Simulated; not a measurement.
# 5-layer 1T-ZnBr2 (AA) in a perpendicular field, part 3 of 3

Aim: how the 5-layer 1T-ZnBr2 (AA) screens a field along its normal, and what the field does to its bands. A positive field points along +c.

Plane-wave DFT, PBE-D3(BJ), built-in PAW.

So far, gap on the k-mesh (eV): step 2 (relaxation) 3.25; step 3 (atoms held, field 0, start network) 3.24; step 4 (atoms held, field 0.1 V/Å) 2.80; step 5 (single point, field -0.1 V/Å) 2.80; step 6 (single point, field 0.2 V/Å) 2.16.

## (7) Atoms held, field 0.3 V/Å

Input file input.yaml:

```yaml
crystal:
  lattice:
    - [3.7438461054, 0.0, 0.0]
    - [-1.8719230527, 3.2422658351, 0.0]
    - [0.0, 0.0, 45.8761974121]
  atoms:
    - { symbol: Br, position: [0.6666666667, 0.3333333333, 0.1961801655] }
    - { symbol: Zn, position: [0.0, 0.0, 0.2287060681] }
    - { symbol: Br, position: [0.3333333333, 0.6666666667, 0.2611164494] }
    - { symbol: Br, position: [0.6666666667, 0.3333333333, 0.3319990776] }
    - { symbol: Zn, position: [0.0, 0.0, 0.3643955021] }
    - { symbol: Br, position: [0.3333333333, 0.6666666667, 0.3968030687] }
    - { symbol: Br, position: [0.6666666667, 0.3333333333, 0.4675970665] }
    - { symbol: Zn, position: [0.0, 0.0, 0.5] }
    - { symbol: Br, position: [0.3333333333, 0.6666666667, 0.5324029335] }
    - { symbol: Br, position: [0.6666666667, 0.3333333333, 0.6031969313] }
    - { symbol: Zn, position: [0.0, 0.0, 0.6356044979] }
    - { symbol: Br, position: [0.3333333333, 0.6666666667, 0.6680009224] }
    - { symbol: Br, position: [0.6666666667, 0.3333333333, 0.7388835506] }
    - { symbol: Zn, position: [0.0, 0.0, 0.7712939319] }
    - { symbol: Br, position: [0.3333333333, 0.6666666667, 0.8038198345] }
kpoints:
  mp_grid: { grid: [18, 18, 1] }
  band_path:
    path: [[0, 0, 0], [0.5, 0, 0], [0.33333333, 0.33333333, 0], [0, 0, 0]]
    npoints: 16
hamiltonian:
  xc: pbe
  dispersion: d3bj
scf:
  occupations: { method: fermi_dirac, width: 0.02585 }
  convergence: { dr2_threshold: 1.0e-10 }
efield:
  axis: 3
  dipole_correction: true
  ramp_position: 0.97
  ramp_width: 0.06
  amplitude: 0.3
output:
  write_potential: true
  write_density: true
  volumetric_format: npy
```

Started as:

```bash
dft run input.yaml --threads 4 --pin off --max-ram 16384MiB --backend cpu --events-out ev --progress --plain --runs-dir out
```

Numbers of over 12 decimals in the logs are rounded to 6 here.

Output:

```text
[...]
Crystal: 15 atoms, lattice volume = 556.870 Å³
Basis set: ecut = 420 eV, 10917 PW (Γ)
Bands: 80, of which v1, the nominal top of the filled ones, is band 65 counted from 1 (64 counted from 0)
Symmetry: 6 space group operations
k-points: 37 of 324 (time reversal used)
[...]
k-point 0: bands = [... 61 lower, 0.8888, 0.8888, 1.2019, 1.2019, 2.7917, 3.4864, 4.0199, 4.5225, ... 11 higher]
  k-point 1: bands = [... 61 lower, 0.7317, 0.8337, 1.1009, 1.2107, 2.9329, 3.6093, 4.1351, 4.6335, ... 11 higher]
  k-point 2: bands = [... 61 lower, 0.6517, 0.7236, 0.8290, 1.2155, 3.2575, 3.8814, 4.3895, 4.8825, ... 11 higher]
  k-point 36: bands = [... 61 lower, 0.0460, 0.1025, 0.5945, 0.6655, 3.4502, 3.9867, 4.4837, 4.9816, ... 11 higher]
[key lines of the parts left out:]
SCF converged after 14 iterations
Free energy (F): -44443.030428 eV
Fermi energy:    1.985175 eV
Dipole field:    D = 0.149825 V/Å  (p = 0.461079 e·Å, saw-weighted, corrected)
```

It took 3.8 min on 4 threads of Arm Neoverse N1, shared host; peak memory 2.4 GiB.

The dipole is 0.461 e·Å, and the gap 1.501 eV.

## (8) Response, atoms held

This step: plane-wave DFT, PBE-D3(BJ), built-in PAW; response to a field along the normal, atoms held.

The dipoles give the slope, and the difference of two potentials shows where the field is screened.

This step gave:

* equivalent conductor thickness p/(ε₀AE): 22.90 Å
* distance between the outer atoms: 27.88 Å

The dipole of the cell by applied field:

| applied field (V/Å) | dipole of the cell (e·Å) |
| --- | --- |
| -0.100 | -0.154 |
| 0.000 | -1.6e-6 |
| 0.100 | 0.154 |
| 0.200 | 0.307 |
| 0.300 | 0.461 |

Local field over the applied field, running mean. From the potentials at -0.1 and 0.1 V/Å; running mean over 2.8 Å. Table of local field over applied field by z:

z (Å), local field over applied field and a bar from the least value:
```
        5      0.997 ##############################
        6      0.969 #############################
        7      0.812 ########################
        8      0.509 #############
        9      0.247 ####
       10      0.150 
       11      0.151 
       12      0.239 ####
       13      0.393 #########
       14      0.412 ##########
       15      0.271 #####
       16      0.160 #
       17      0.142 
       18      0.209 ##
       19      0.363 ########
       20      0.422 ##########
       21      0.307 ######
       22      0.175 #
       23      0.139 
       24      0.186 ##
       25      0.328 #######
       26      0.424 ##########
       27      0.344 #######
       28      0.195 ##
       29      0.140 
       30      0.168 #
       31      0.291 #####
       32      0.419 ##########
       33      0.378 ########
       34      0.222 ###
       35      0.146 
       36      0.156 #
       37      0.270 #####
       38      0.549 ##############
       39      0.843 #########################
       40      0.976 #############################
       41      0.998 ##############################
```

The induced electron density oscillates, so the rows of the table below give means over windows of 3.01 Å about each position, cut where the curve ends. Its maxima inside the range that stand out by 2 % of the span (Å: e/Å³ per V/Å): 8.2: 0.00347, 11.0: 0.00147, 14.3: 0.00307, 17.3: 0.00144, 20.5: 0.00303, 23.5: 0.00146, 26.8: 0.00307, 29.7: 0.00142, 33.0: 0.00306, 36.0: 0.00150. Its minima: 9.9: -0.00150, 12.9: -0.00306, 16.2: -0.00142, 19.1: -0.00307, 22.4: -0.00146, 25.4: -0.00303, 28.7: -0.00138, 31.5: -0.00307, 34.8: -0.00147, 37.8: -0.00363.

Electrons, planar mean, per unit field. Induced electron density against z; means over each step:

z (Å), induced electron density (e/Å³ per V/Å) and a bar from the least value:
```
     5.52    0.00015 ##################
     8.53    0.00134 ##############################
    11.54   -0.00060 ##########
    14.55    0.00070 #######################
    17.56   -0.00051 ###########
    20.57    0.00057 ######################
    23.58   -0.00038 ############
    26.59    0.00041 ####################
    29.60   -0.00025 #############
    32.61    0.00024 ###################
    35.62   -0.00014 ###############
    38.63   -0.00154
```

The smaller of the gaps on the path and on the k-mesh, counted as 0 under 0.03 eV; in a wide-gap layer a fall can come from a state in the tilted vacuum. The gap by applied field:

| applied field (V/Å) | gap (eV) |
| --- | --- |
| -0.100 | 2.80 |
| 0.000 | 3.24 |
| 0.100 | 2.80 |
| 0.200 | 2.16 |
| 0.300 | 1.50 |

By hand: between -0.1 and 0.1 V/Å the dipole changes by 0.3072 e·Å, a slope of 1.536 e·Å²/V. A perfect conductor of thickness t has p = ε₀AEt, so t = 180.95 × 1.536 / 12.139 = 22.90 Å (e/ε₀ = 180.95 V·Å, A in Å²).

The induced dipole is that of a conductor 22.90 Å thick.

## (9) Outcome

| Item | Value |
| --- | --- |
| gap without field | 3.24 eV |
| ionisation energy, upper face | 6.96 eV |
| electron affinity, upper face | 3.72 eV |
| equivalent conductor thickness, atoms held | 22.9 Å |

**Reading.** The induced dipole equals that of a perfect conductor 22.90 Å thick, while the outer atoms lie 27.88 Å apart; an out-of-plane ε follows only once a thickness t is chosen, by 1 − 1/ε = 22.90 Å / t. The gap goes from 3.24 eV to 1.50 eV at 0.3 V/Å. In a field the lowest empty level of a wide-gap layer can be a state in the vacuum, whose place depends on the cell. With the field reversed the gap is 2.80 eV at -0.1 V/Å. Semilocal functionals give gaps that are too small, and excitons are not included. Spin-orbit coupling is left out.

[Logs are printed without paths, hosts, clocks, repeated set-up lines and the standing remarks that a program may print on its own settings, such as how far it seeks lower states.]

[Hosts, paths, dates, database ids (printed as entryN), source tags and the programs' standing remarks are cut or masked in the printed files.]

[Maps of the electrostatic potential energy from the program leave out the sawtooth potential of an applied field or a dipole correction, so their vacuum need not be flat; planar profiles and work functions include it.]
